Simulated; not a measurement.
# Phonon-limited resistivity of MgTi in the Bh ordering

Aim: how strongly do electrons couple to phonons in MgTi in the Bh ordering, and what resistivity does that give?

Program: an electronic-structure code. Level of theory: DFT PBEsol, scalar-relativistic, plane waves, PAW. Results are calculated unless marked as measured.

The structure was built from a prototype and need not be the compound's stable phase.

**1. The starting structure**

The structure is hexagonal, space group P-6m2 (No. 187). Conventional cell: a = 3.070 Å, b = 3.070 Å, c = 5.013 Å, α = 90.00°, β = 90.00°, γ = 120.00°. Mg has 6 Mg at 3.07 Å and 6 Ti at 3.07 Å nearest. Ti has 6 Ti at 3.07 Å and 6 Mg at 3.07 Å nearest. Farther neighbours are not listed.

Structure file:

```cif
data_structure
_symmetry_space_group_name_H-M 'P 1'
_symmetry_Int_Tables_number 1
_cell_length_a 3.0698
_cell_length_b 3.0698
_cell_length_c 5.0130
_cell_angle_alpha 90.000
_cell_angle_beta 90.000
_cell_angle_gamma 120.000
_cell_volume 40.91
loop_
_atom_site_label
_atom_site_type_symbol
_atom_site_fract_x
_atom_site_fract_y
_atom_site_fract_z
_atom_site_occupancy
Mg1 Mg 0.33333 0.66667 0.25000 1
Ti2 Ti 0.66667 0.33333 0.75000 1
```

**2. Relaxation**

Lattice constant and positions set the bands and the force constants, so the cell is relaxed first.

input.yaml

```yaml
crystal:
  lattice:
    - [3.06982, 0.0, 0.0]
    - [-1.53491, 2.65854, 0.0]
    - [0.0, 0.0, 5.01302]
  atoms:
    - { symbol: Mg, position: [0.33333333, 0.66666667, 0.25] }
    - { symbol: Ti, position: [0.66666667, 0.33333333, 0.75] }
kpoints:
  mp_grid: { grid: [12, 12, 6] }
hamiltonian:
  xc: pbesol
scf:
  occupations: { method: gaussian, width: 0.1 }
output:
  forces: true
  stress: true
  eigenvalues: true
  write_density: true
  write_potential: true
  elf: true
  volumetric_format: npy
relax:
  adjacent_minimum: "off"
  f_tol: 0.005
  max_steps: 80
  cell: { stress_tol: 0.05 }
```

On the command line:

```sh
> dft run input.yaml --threads 4 --pin off --max-ram 8192MiB --backend cpu --events-out ev --progress --plain --runs-dir out
```

Numbers of over 12 decimals in the logs are rounded to 6 here.

The log of the run:

```text
Engine: dft, x86_64-unknown-linux-gnu
Pseudopotentials: kind: paw
Pseudopotential: Mg, paw, valence charge 10, recommended cutoff 420 eV (normal), Mg.paw
Pseudopotential: Ti, paw, valence charge 12, recommended cutoff 420 eV (normal), Ti.paw
Functional definition: PBEsol
  exchange = pbesol_x
  correlation = pbesol_c
Crystal: 2 atoms, lattice volume = 40.912 Å³
Basis set: ecut = 420 eV, 785 PW (Γ), exchange–correlation on 48×48×72 points (8 copies of the dense FFT grid, shifted against one another)
Bands: 15, of which v1, the nominal top of the filled ones, is band 11 counted from 1 (10 counted from 0)
Symmetry: 12 space group operations
Space group: P-6m2 (ITA 187), of the structure as read, at distance tolerance 3.4e-5 Å
k-points: 76 of 864 (time reversal used)
Non-local potential: Mg, projectors of the file, l = 0: 3, l = 1: 2, l = 2: 1
Non-local potential: Ti, projectors of the file, l = 0: 3, l = 1: 2, l = 2: 3, l = 3: 1
PAW form: soft (Blöchl's): semilocal exchange-correlation on the pseudo side does not see the compensation charge
PAW frozen core: Mg, regenerated for the run's functional, and the local potential with it (the file was generated under x = pbe(κ = 0.804, μ = 0.219515), c = pbe(β = 0.066725))
PAW frozen core: Ti, regenerated for the run's functional, and the local potential with it (the file was generated under x = pbe(κ = 0.804, μ = 0.219515), c = pbe(β = 0.066725))
PAW one-centre angular grid: Mg, 110 points (default); XC on 64 Gauss nodes
PAW one-centre angular grid: Ti, 590 points (default); XC on 64 Gauss nodes
Initial density: superposition of atomic densities (neutral atoms: chi_scale 0, normalization atom), corrected by the library's trained network
Initial wavefunctions: pseudopotential atomic-orbital guess
Functional: x = pbesol(κ = 0.804, μ = 0.123457), c = pbesol(β = 0.046)
SCF iter   1: F=—  HF=-4385.339531 eV  |F-HF|=—  |Δ(HF+E_count)|=         —  Δρ=3.78e-3  dr2=4.78e-3  ethr=1.77e-3  ⟨swp⟩=4.9  Hψ=5096  notcnv=0
preconditioner: auto → none  [metal: Δε(μ)=0.004 eV  Ē_g=3.322 eV  σ=0.100 eV  W_gap=0.02  n_scr=8 (ndim 8)  ℏωp=14.2 eV  f_vac=0.000  D(μ)=3.65/eV (n_scr^D=36)  sad-step TF]
SCF iter   2: F=—  HF=-4385.337323 eV  |F-HF|=—  |Δ(HF+E_count)|=   2.21e-3  Δρ=1.90e-3  dr2=2.05e-3  ethr=2.17e-5  ⟨swp⟩=2.0  Hψ=2236  notcnv=0
SCF iter   3: F=—  HF=-4385.336763 eV  |F-HF|=—  |Δ(HF+E_count)|=   5.61e-4  Δρ=4.73e-4  dr2=1.75e-4  ethr=9.34e-6  ⟨swp⟩=2.0  Hψ=1897  notcnv=0
SCF iter   4: F=—  HF=-4385.336726 eV  |F-HF|=—  |Δ(HF+E_count)|=   3.66e-5  Δρ=2.50e-4  dr2=5.38e-5  ethr=7.97e-7  ⟨swp⟩=3.0  Hψ=2028  notcnv=0
SCF iter   5: F=—  HF=-4385.336690 eV  |F-HF|=—  |Δ(HF+E_count)|=   3.60e-5  Δρ=6.68e-5  dr2=3.51e-6  ethr=2.44e-7  ⟨swp⟩=1.9  Hψ=1261  notcnv=0
SCF iter   6: F=—  HF=-4385.336689 eV  |F-HF|=—  |Δ(HF+E_count)|=   6.57e-7  Δρ=2.22e-5  dr2=3.21e-7  ethr=1.60e-8  ⟨swp⟩=2.5  Hψ=1609  notcnv=0
SCF iter   7: F=-4385.336689 eV  HF=-4385.336689 eV  |F-HF|=9.12e-9  |Δ(HF+E_count)|=   7.30e-8  Δρ=3.75e-6  dr2=1.19e-8  ethr=4.55e-10  ⟨swp⟩=8.3  Hψ=7165  notcnv=0
SCF 1 converged in 7 iterations: F = -4385.336689 eV  dr2 = 1.19e-8
  greatest PAW one-centre occupation: 1.000 electrons in one spin orbital (limit 2), on the Mg atom at site 0 (counted from 0), in its partial waves of l = 0
relax step   1: F+E_penalty+E_count = -4385.33668924 eV  Δ(F+E_penalty+E_count) = +0.000e0 eV  max|allowed force component| = 3.527e-17 eV/Å  Δτ_max = 0.0000 Å  P = -5.327 GPa  Ω = 40.912 Å³  (7 SCF iters, dr2 threshold 1.00e-7 eV, accepted)
Crystal: 2 atoms, lattice volume = 37.489 Å³
Basis set: ecut = 420 eV, 713 PW (Γ), exchange–correlation on 48×48×72 points (8 copies of the dense FFT grid, shifted against one another)
Initial density: handed on by an earlier stage of this run
Initial wavefunctions: those handed on with the density
iter 1 solved again at ethr=1.22e-4 eV; its pass at ethr=3.10e-3 eV (dr2=2.68e-2 eV) is discarded
SCF iter   1: F=—  HF=-4385.485001 eV  |F-HF|=—  |Δ(HF+E_count)|=         —  Δρ=5.08e-3  dr2=2.72e-2  ethr=1.22e-4  ⟨swp⟩=1.9  Hψ=6919  notcnv=0
preconditioner: auto → Kerker (q_TF=auto, 2.496 Å⁻¹)  [metal: Δε(μ)=0.010 eV  Ē_g=3.658 eV  σ=0.100 eV  W_gap=0.05  n_scr=10 (ndim 8)  ℏωp=14.9 eV  f_vac=0.000  D(μ)=2.85/eV (n_scr^D=34)]
SCF iter   2: F=—  HF=-4385.481947 eV  |F-HF|=—  |Δ(HF+E_count)|=   3.05e-3  Δρ=2.78e-3  dr2=6.87e-3  ethr=1.22e-4  ⟨swp⟩=1.0  Hψ=1140  notcnv=0
SCF iter   3: F=—  HF=-4385.480583 eV  |F-HF|=—  |Δ(HF+E_count)|=   1.36e-3  Δρ=1.03e-3  dr2=1.09e-3  ethr=3.12e-5  ⟨swp⟩=2.0  Hψ=1416  notcnv=0
SCF iter   4: F=—  HF=-4385.480413 eV  |F-HF|=—  |Δ(HF+E_count)|=   1.70e-4  Δρ=3.30e-4  dr2=3.81e-5  ethr=4.94e-6  ⟨swp⟩=2.0  Hψ=1383  notcnv=0
SCF iter   5: F=—  HF=-4385.480382 eV  |F-HF|=—  |Δ(HF+E_count)|=   3.03e-5  Δρ=1.15e-4  dr2=5.23e-6  ethr=1.73e-7  ⟨swp⟩=2.1  Hψ=1428  notcnv=0
SCF iter   6: F=—  HF=-4385.480381 eV  |F-HF|=—  |Δ(HF+E_count)|=   1.15e-6  Δρ=2.59e-5  dr2=3.14e-7  ethr=2.38e-8  ⟨swp⟩=2.3  Hψ=1524  notcnv=0
SCF iter   7: F=-4385.480381 eV  HF=-4385.480381 eV  |F-HF|=4.64e-10  |Δ(HF+E_count)|=   5.19e-8  Δρ=2.96e-6  dr2=3.41e-9  ethr=9.09e-10  ⟨swp⟩=9.1  Hψ=7774  notcnv=0
SCF 2 converged in 7 iterations: F = -4385.480381 eV  dr2 = 3.41e-9
  Residual-converged pass: ⟨swp⟩=1.0  Hψ=1445  notcnv=0  max |occ|·‖R‖ = 7.0e-9 eV (tolerance 1.0e-8 eV)  dr2=3.41e-9  dr2_onsite=6.96e-10  max |Δocc| = 1.7e-10
relax step   2: F+E_penalty+E_count = -4385.48038118 eV  Δ(F+E_penalty+E_count) = -1.437e-1 eV  max|allowed force component| = 1.026e-17 eV/Å  Δτ_max = 0.0000 Å  P = -0.616 GPa  Ω = 37.489 Å³  energy of the carried Pulay correction = +9.541e-5 eV  (7 SCF iters, dr2 threshold 2.00e-7 eV, accepted)
Crystal: 2 atoms, lattice volume = 36.765 Å³
Basis set: ecut = 420 eV, 725 PW (Γ), exchange–correlation on 48×48×72 points (8 copies of the dense FFT grid, shifted against one another)
iter 1 solved again at ethr=5.06e-5 eV; its pass at ethr=3.10e-3 eV (dr2=1.11e-2 eV) is discarded
SCF iter   1: F=—  HF=-4385.492028 eV  |F-HF|=—  |Δ(HF+E_count)|=         —  Δρ=4.27e-3  dr2=1.14e-2  ethr=5.06e-5  ⟨swp⟩=1.9  Hψ=7007  notcnv=0
preconditioner: auto → none  [metal: Δε(μ)=0.045 eV  Ē_g=3.812 eV  σ=0.100 eV  W_gap=0.24  n_scr=4 (ndim 8)  ℏωp=15.0 eV  f_vac=0.000  D(μ)=1.85/eV (n_scr^D=22)]
SCF iter   2: F=—  HF=-4385.489981 eV  |F-HF|=—  |Δ(HF+E_count)|=   2.05e-3  Δρ=1.61e-3  dr2=1.17e-3  ethr=5.06e-5  ⟨swp⟩=2.0  Hψ=1247  notcnv=0
SCF iter   3: F=—  HF=-4385.489793 eV  |F-HF|=—  |Δ(HF+E_count)|=   1.89e-4  Δρ=6.64e-4  dr2=1.95e-4  ethr=5.32e-6  ⟨swp⟩=2.0  Hψ=1404  notcnv=0
SCF iter   4: F=—  HF=-4385.489776 eV  |F-HF|=—  |Δ(HF+E_count)|=   1.67e-5  Δρ=1.35e-4  dr2=2.74e-6  ethr=8.87e-7  ⟨swp⟩=1.8  Hψ=1253  notcnv=0
iter 5 did not close the SCF: its close was put off for the readings that it lacked (scf_convergence_deferred on its scf_iter line)
SCF iter   5: F=-4385.489777 eV  HF=-4385.489777 eV  |F-HF|=1.90e-8  |Δ(HF+E_count)|=   1.15e-6  Δρ=1.55e-5  dr2=5.80e-8  ethr=1.25e-8  ⟨swp⟩=2.0  Hψ=1488  notcnv=0
SCF iter   6: F=-4385.489777 eV  HF=-4385.489777 eV  |F-HF|=3.89e-10  |Δ(HF+E_count)|=   2.08e-8  Δρ=1.40e-6  dr2=4.55e-10  ethr=2.64e-10  ⟨swp⟩=6.2  Hψ=6877  notcnv=0
SCF 3 converged in 6 iterations: F = -4385.489777 eV  dr2 = 4.55e-10
relax step   3: F+E_penalty+E_count = -4385.48977713 eV  Δ(F+E_penalty+E_count) = -9.396e-3 eV  max|allowed force component| = 2.313e-17 eV/Å  Δτ_max = 0.0000 Å  P = +0.707 GPa  Ω = 36.765 Å³  energy of the carried Pulay correction = +1.204e-4 eV  (6 SCF iters, dr2 threshold 2.00e-7 eV, accepted)
[...]
relax step   4: F+E_penalty+E_count = -4385.49768409 eV  Δ(F+E_penalty+E_count) = -7.907e-3 eV  max|allowed force component| = 1.026e-17 eV/Å  Δτ_max = 0.0000 Å  P = -0.178 GPa  Ω = 37.196 Å³  energy of the carried Pulay correction = +1.063e-4 eV  (6 SCF iters, dr2 threshold 2.00e-7 eV, accepted)
[...]
relax step   5: F+E_penalty+E_count = -4385.49776529 eV  Δ(F+E_penalty+E_count) = -8.120e-5 eV  max|allowed force component| = 2.313e-17 eV/Å  Δτ_max = 0.0000 Å  P = -0.007 GPa  Ω = 37.106 Å³  energy of the carried Pulay correction = +1.089e-4 eV  (6 SCF iters, dr2 threshold 1.58e-7 eV, accepted)
Basis set: ecut = 420 eV, 725 PW (Γ), exchange–correlation on 40×40×72 points (8 copies of the dense FFT grid, shifted against one another)
Initial wavefunctions: pseudopotential atomic-orbital guess (no wavefunctions were taken with the density)
iter 1 solved again at ethr=2.15e-8 eV; its pass at ethr=3.10e-3 eV (dr2=4.73e-6 eV) is discarded
SCF iter   1: F=—  HF=-4385.497621 eV  |F-HF|=—  |Δ(HF+E_count)|=         —  Δρ=1.18e-4  dr2=2.64e-7  ethr=2.15e-8  ⟨swp⟩=4.2  Hψ=8740  notcnv=0
preconditioner: auto → none  [metal: Δε(μ)=0.007 eV  Ē_g=3.758 eV  σ=0.100 eV  W_gap=0.04  n_scr=4 (ndim 8)  ℏωp=14.9 eV  f_vac=0.000  D(μ)=2.19/eV (n_scr^D=22)]
SCF iter   2: F=—  HF=-4385.497605 eV  |F-HF|=—  |Δ(HF+E_count)|=   1.53e-5  Δρ=5.85e-5  dr2=6.56e-8  ethr=1.20e-9  ⟨swp⟩=2.4  Hψ=1939  notcnv=0
SCF iter   3: F=—  HF=-4385.497604 eV  |F-HF|=—  |Δ(HF+E_count)|=   9.81e-7  Δρ=6.33e-6  dr2=1.43e-8  ethr=2.98e-10  ⟨swp⟩=2.1  Hψ=1427  notcnv=0
SCF iter   4: F=—  HF=-4385.497604 eV  |F-HF|=—  |Δ(HF+E_count)|=   8.99e-9  Δρ=2.36e-6  dr2=5.19e-10  ethr=6.49e-11  ⟨swp⟩=2.1  Hψ=1418  notcnv=0
SCF iter   5: F=—  HF=-4385.497604 eV  |F-HF|=—  |Δ(HF+E_count)|=   1.19e-9  Δρ=5.33e-7  dr2=2.75e-11  ethr=2.36e-12  ⟨swp⟩=2.2  Hψ=1490  notcnv=0
SCF iter   6: F=-4385.497604 eV  HF=-4385.497604 eV  |F-HF|=0.00e0  |Δ(HF+E_count)|=  3.73e-11  Δρ=3.93e-8  dr2=4.47e-13  ethr=1.00e-12  ⟨swp⟩=5.1  Hψ=4441  notcnv=0
SCF 6 converged in 6 iterations: F = -4385.497604 eV  dr2 = 4.47e-13
relax step   6: F+E_penalty+E_count = -4385.49760443 eV  Δ(F+E_penalty+E_count) = +1.609e-4 eV  max|allowed force component| = 2.313e-17 eV/Å  Δτ_max = 0.0000 Å  P = -0.001 GPa  Ω = 37.106 Å³  stress off target by 3.50e-3 GPa  SCF on the basis re-selected at this cell (its energy is not comparable with the rows above)  (6 SCF iters)
basis re-selected at this cell: Δ(F+E_penalty+E_count) = +1.609e-4 eV, ΔP = +0.006 GPa vs the last step (what re-selecting the basis moved, of the pressure what is left beyond the Pulay correction that the steps carried, after the strain that the cell walked since its last selection, with what the two solves' SCF thresholds leave and, on support functions, any second-order correction that the steps lacked; it is no measure of the basis error at this ecutwfc). The dense FFT grid was sized anew with the basis: this SCF ran on 20×20×36 points, the steps before it on 24×24×36, so part of this shift can come from that change (see relax.cell in the input reference). [rest of the remark cut]
SCF converged after 6 iterations
Free energy (F): -4385.497604 eV
Harris-Foulkes:  -4385.497604 eV  (|F-HF|=0.00e0)
Internal energy: -4385.486644 eV  (E = F + TS)
E sigma→0 (E₀):  -4385.492124 eV
Entropy (-TS):   -0.010960 eV (-5.480 meV/atom)
Fermi energy:    9.630588 eV
--- Per-component energies (eV) ---
  E_band       = -508.746167
  E_kinetic    = 347.752658
  E_local      = -2409.996112  (includes V_loc(G=0)·N_el)
  E_nonlocal   = 106.644039
  E_hartree    = 900.692415
  E_xc         = -125.012969
  E_vxc        = -158.217970  (∫ρ·V_xc dr)
  E_paw        = -1303.329585  (= ΣΔE_a)
  E_vpaw       = -196.313703  (= ΣTr[D̂ρ^β])
  E_aug_tail   = 0.000107  (compensation charges beyond the density's cutoff)
  E_ewald      = -1902.435444
  E_core_change = 0.198247  (= ΣΔE_core)
  E_smearing   = -0.010960  (= −TS)
  E_closure    = -0.000000  (closes the sum)
  Σ components = -4385.497604   (vs F -4385.497604, Δ=0.00e0)
--- Forces (eV/Å), atoms counted from 1 ---
  atom   1  Mg     0.00000000     0.00000000    -0.00000000
  atom   2  Ti    -0.00000000    -0.00000000     0.00000000
  max |Σ_I F_I| component: 2.83e-17 eV/Å
--- Stress (GPa, compression-positive) ---
       -0.002762      -0.000000       0.000000
       -0.000000      -0.002762      -0.000000
        0.000000      -0.000000       0.003501
  P = ⅓ Tr σ = -0.0007 GPa (-0.007 kbar)
--- Band table (eV; the first three rows and the last of 76) ---
  k-point 0: bands = [... 7 lower, -22.8045, 2.7898, 7.2860, 8.2940, 10.8008, 10.8008, 12.3172, 12.3172]
  k-point 1: bands = [... 7 lower, -22.8045, 2.9523, 6.5697, 8.6613, 10.8010, 10.8010, 12.3131, 12.3131]
  k-point 2: bands = [... 7 lower, -22.8045, 3.4097, 5.4869, 8.9488, 10.8014, 10.8014, 12.3051, 12.3051]
  k-point 75: bands = [... 7 lower, -23.1368, 8.9610, 9.2434, 9.4147, 9.5696, 10.8582, 10.8745, 13.1666]
--- Relaxed structure (5 steps of the walk, 5 accepted, 1 SCFs on fresh bases) ---
  F+E_penalty+E_count = -4385.49760443 eV   max|allowed force component| = 2.313e-17 eV/Å   (the final SCF, on the basis selected at the relaxed cell)
  cell:  # Å, volume = 37.1064 Å³
    - [2.871641, 0, 0.0]
    - [-1.435820, 2.486914, 0.0]
    - [0.0, 0.0, 5.195870]
  atoms:
    - { symbol: Mg, position: [0.333333, 0.666667, 0.25] }
    - { symbol: Ti, position: [0.666667, 0.333333, 0.75] }
```

It took 5.7 s on 4 threads of Intel Xeon Platinum 8488C (Sapphire Rapids), shared host; peak memory 0.47 GiB; 20 s of CPU time.

The steps of the relaxation:

```csv
step,energy less that of the first step (eV),largest force component (eV/Å),pressure (GPa),volume (Å³)
1,0.0000,0.0000,-5.33,40.91
2,-0.1437,0.0000,-0.62,37.49
3,-0.1531,0.0000,0.71,36.77
4,-0.1610,0.0000,-0.18,37.20
5,-0.1611,0.0000,-0.01,37.11
6*,-0.1609,0.0000,0.00,37.11
```

Relaxation steps marked * repeat the geometry before them on a plane-wave basis chosen anew for their cell, so energy and pressure can jump there.

The run keeps the 12 symmetry operations that it works with, so distortions that break them were not tested.

```csv
"conventional cell, symmetrised",before,after,change
a (Å),3.070,2.872,-6.5 %
b (Å),3.070,2.872,-6.5 %
c (Å),5.013,5.196,+3.6 %
volume (Å³/atom),20.46,18.55,-9.3 %
```

The relaxed structure:

```
Mg Ti
1.0
     2.87164    0.00000    0.00000
    -1.43582    2.48691    0.00000
     0.00000    0.00000    5.19587
Mg Ti
1 1
Cartesian
  0.0000 1.6579 1.2990
  1.4358 0.8290 3.8969
```

This step gave:

| Item | Value |
| --- | --- |
| pressure | -6.74e-4 GPa |
| volume per atom | 18.55 Å³ |
| metallic on mesh | yes |
| gap on the k-mesh | 0 eV |

ELF in the ac plane at fractional y = 0.333, with atoms of Ti within 0.2 Å of it. It is the smooth field of the valence electrons, not physical close to the nuclei.

Ten even steps from '_' (0.00) to '@' (0.67):
```
==**####**==::..............::
::==****==::....::--==--::....
..--++++--....--**%%@@%%**--..
..::====::..--**@@@@@@@@@@**--
::::----::::++@@%%**==**%%@@++
--::----::--##@@##..__..##@@##
--::----::--##@@##..__..##@@##
::::----::::++@@%%**==**%%@@++
..::====::..--**@@@@@@@@@@**--
..--++++--....--**%%@@%%**--..
::==****==::....::--==--::....
==**####**==::..............::
**##%%%%##**++----::::::----++
##############**++++++++++**##
**++++++++**##################
==::::::::==**##%%%%%%%%%%##**
....____....==**%%@@@@@@%%**==
..________..::++%%@@@@@@%%++::
____....____..==##@@@@@@##==..
____....____..==##@@@@@@##==..
..________..::++%%@@@@@@%%++::
....____....==**%%@@@@@@%%**==
==::::::::==**##%%%%%%%%%%##**
**++++++++**##################
##############**++++++++++**##
**##%%%%##**++----::::::----++
```
Columns run along a (2.9 Å), rows up along c (5.2 Å). Atoms in or near the plane, at fractional coordinates: Ti at (0.67, 0.75).

Valence density in the ac plane at fractional y = 0.333, with atoms of Ti within 0.2 Å of it. It is the smooth field of the valence electrons, not physical close to the nuclei.

Values in e/Å³, 24 rows by 15 columns, each cell a mean:
```
 0  0  0  0  0  0  0  0  0  0  0  0  0  0  0
 0  0  0  0  0  0  0  0  0  1  1  1  0  0  0
 0  0  0  0  0  0  0  1  2  2  3  2  2  1  0
 0  0  0  0  0  0  1  2  4  6  6  6  4  2  1
 0  0  0  0  0  0  1  3  6  9  9  9  6  3  1
 0  0  0  0  0  0  1  4  7 10 10 10  7  4  1
 0  0  0  0  0  0  1  3  6  9  9  9  6  3  1
 0  0  0  0  0  0  1  2  4  6  7  6  4  2  1
 0  0  0  0  0  0  0  1  2  3  3  3  2  1  0
 0  0  0  0  0  0  0  0  1  1  1  1  1  0  0
 0  0  0  0  0  0  0  0  0  0  0  0  0  0  0
 0  0  0  0  0  0  0  0  0  0  0  0  0  0  0
 0  0  0  0  0  0  0  0  0  0  0  0  0  0  0
 0  0  0  0  0  0  0  0  0  0  0  0  0  0  0
 0  0  0  0  0  0  0  0  0  0  0  0  0  0  0
 0  0  0  0  0  0  0  0  0  0  0  0  0  0  0
 0  0  0  0  0  0  0  0  0  0  0  0  0  0  0
 0  0  0  0  0  0  0  0  0  0  0  0  0  0  0
 0  0  0  0  0  0  0  0  0  0  0  0  0  0  0
 0  0  0  0  0  0  0  0  0  0  0  0  0  0  0
 0  0  0  0  0  0  0  0  0  0  0  0  0  0  0
 0  0  0  0  0  0  0  0  0  0  0  0  0  0  0
 0  0  0  0  0  0  0  0  0  0  0  0  0  0  0
 0  0  0  0  0  0  0  0  0  0  0  0  0  0  0
```
Columns run along a (2.9 Å), rows up along c (5.2 Å). Atoms in or near the plane, at fractional coordinates: Ti at (0.67, 0.75).

Electrostatic potential energy in the ac plane at fractional y = 0.333, with atoms of Ti within 0.2 Å of it. With pseudopotentials it is smooth inside the atoms' cores, unlike the true potential.

Ten even steps from '0' (-28 eV) to '9' (11 eV):
```
999999998888899
999999876555678
899998753222357
899998531000135
789987410000014
689986310000013
689986310000013
789987410000014
899998531000135
899998753222357
999999876555678
999999998888899
999999999999999
999999999999999
999999999999999
988889999999999
888888999999999
877778899999998
776677899999998
776677899999998
877778899999998
888888999999999
988889999999999
999999999999999
999999999999999
999999999999999
```
Columns run along a (2.9 Å; values clipped at the 3rd and 97th percentile), rows up along c (5.2 Å). Atoms in or near the plane, at fractional coordinates: Ti at (0.67, 0.75).

The largest force is now zero by symmetry and the largest stress component 0.0035 GPa.

(Part 1 of 4 ends here.)

[Logs are printed without paths, hosts, clocks, repeated set-up lines and the standing remarks that a program may print on its own settings, such as how far it seeks lower states.]

[Hosts, paths, dates, database ids (printed as entryN), source tags and the programs' standing remarks are cut or masked in the printed files.]
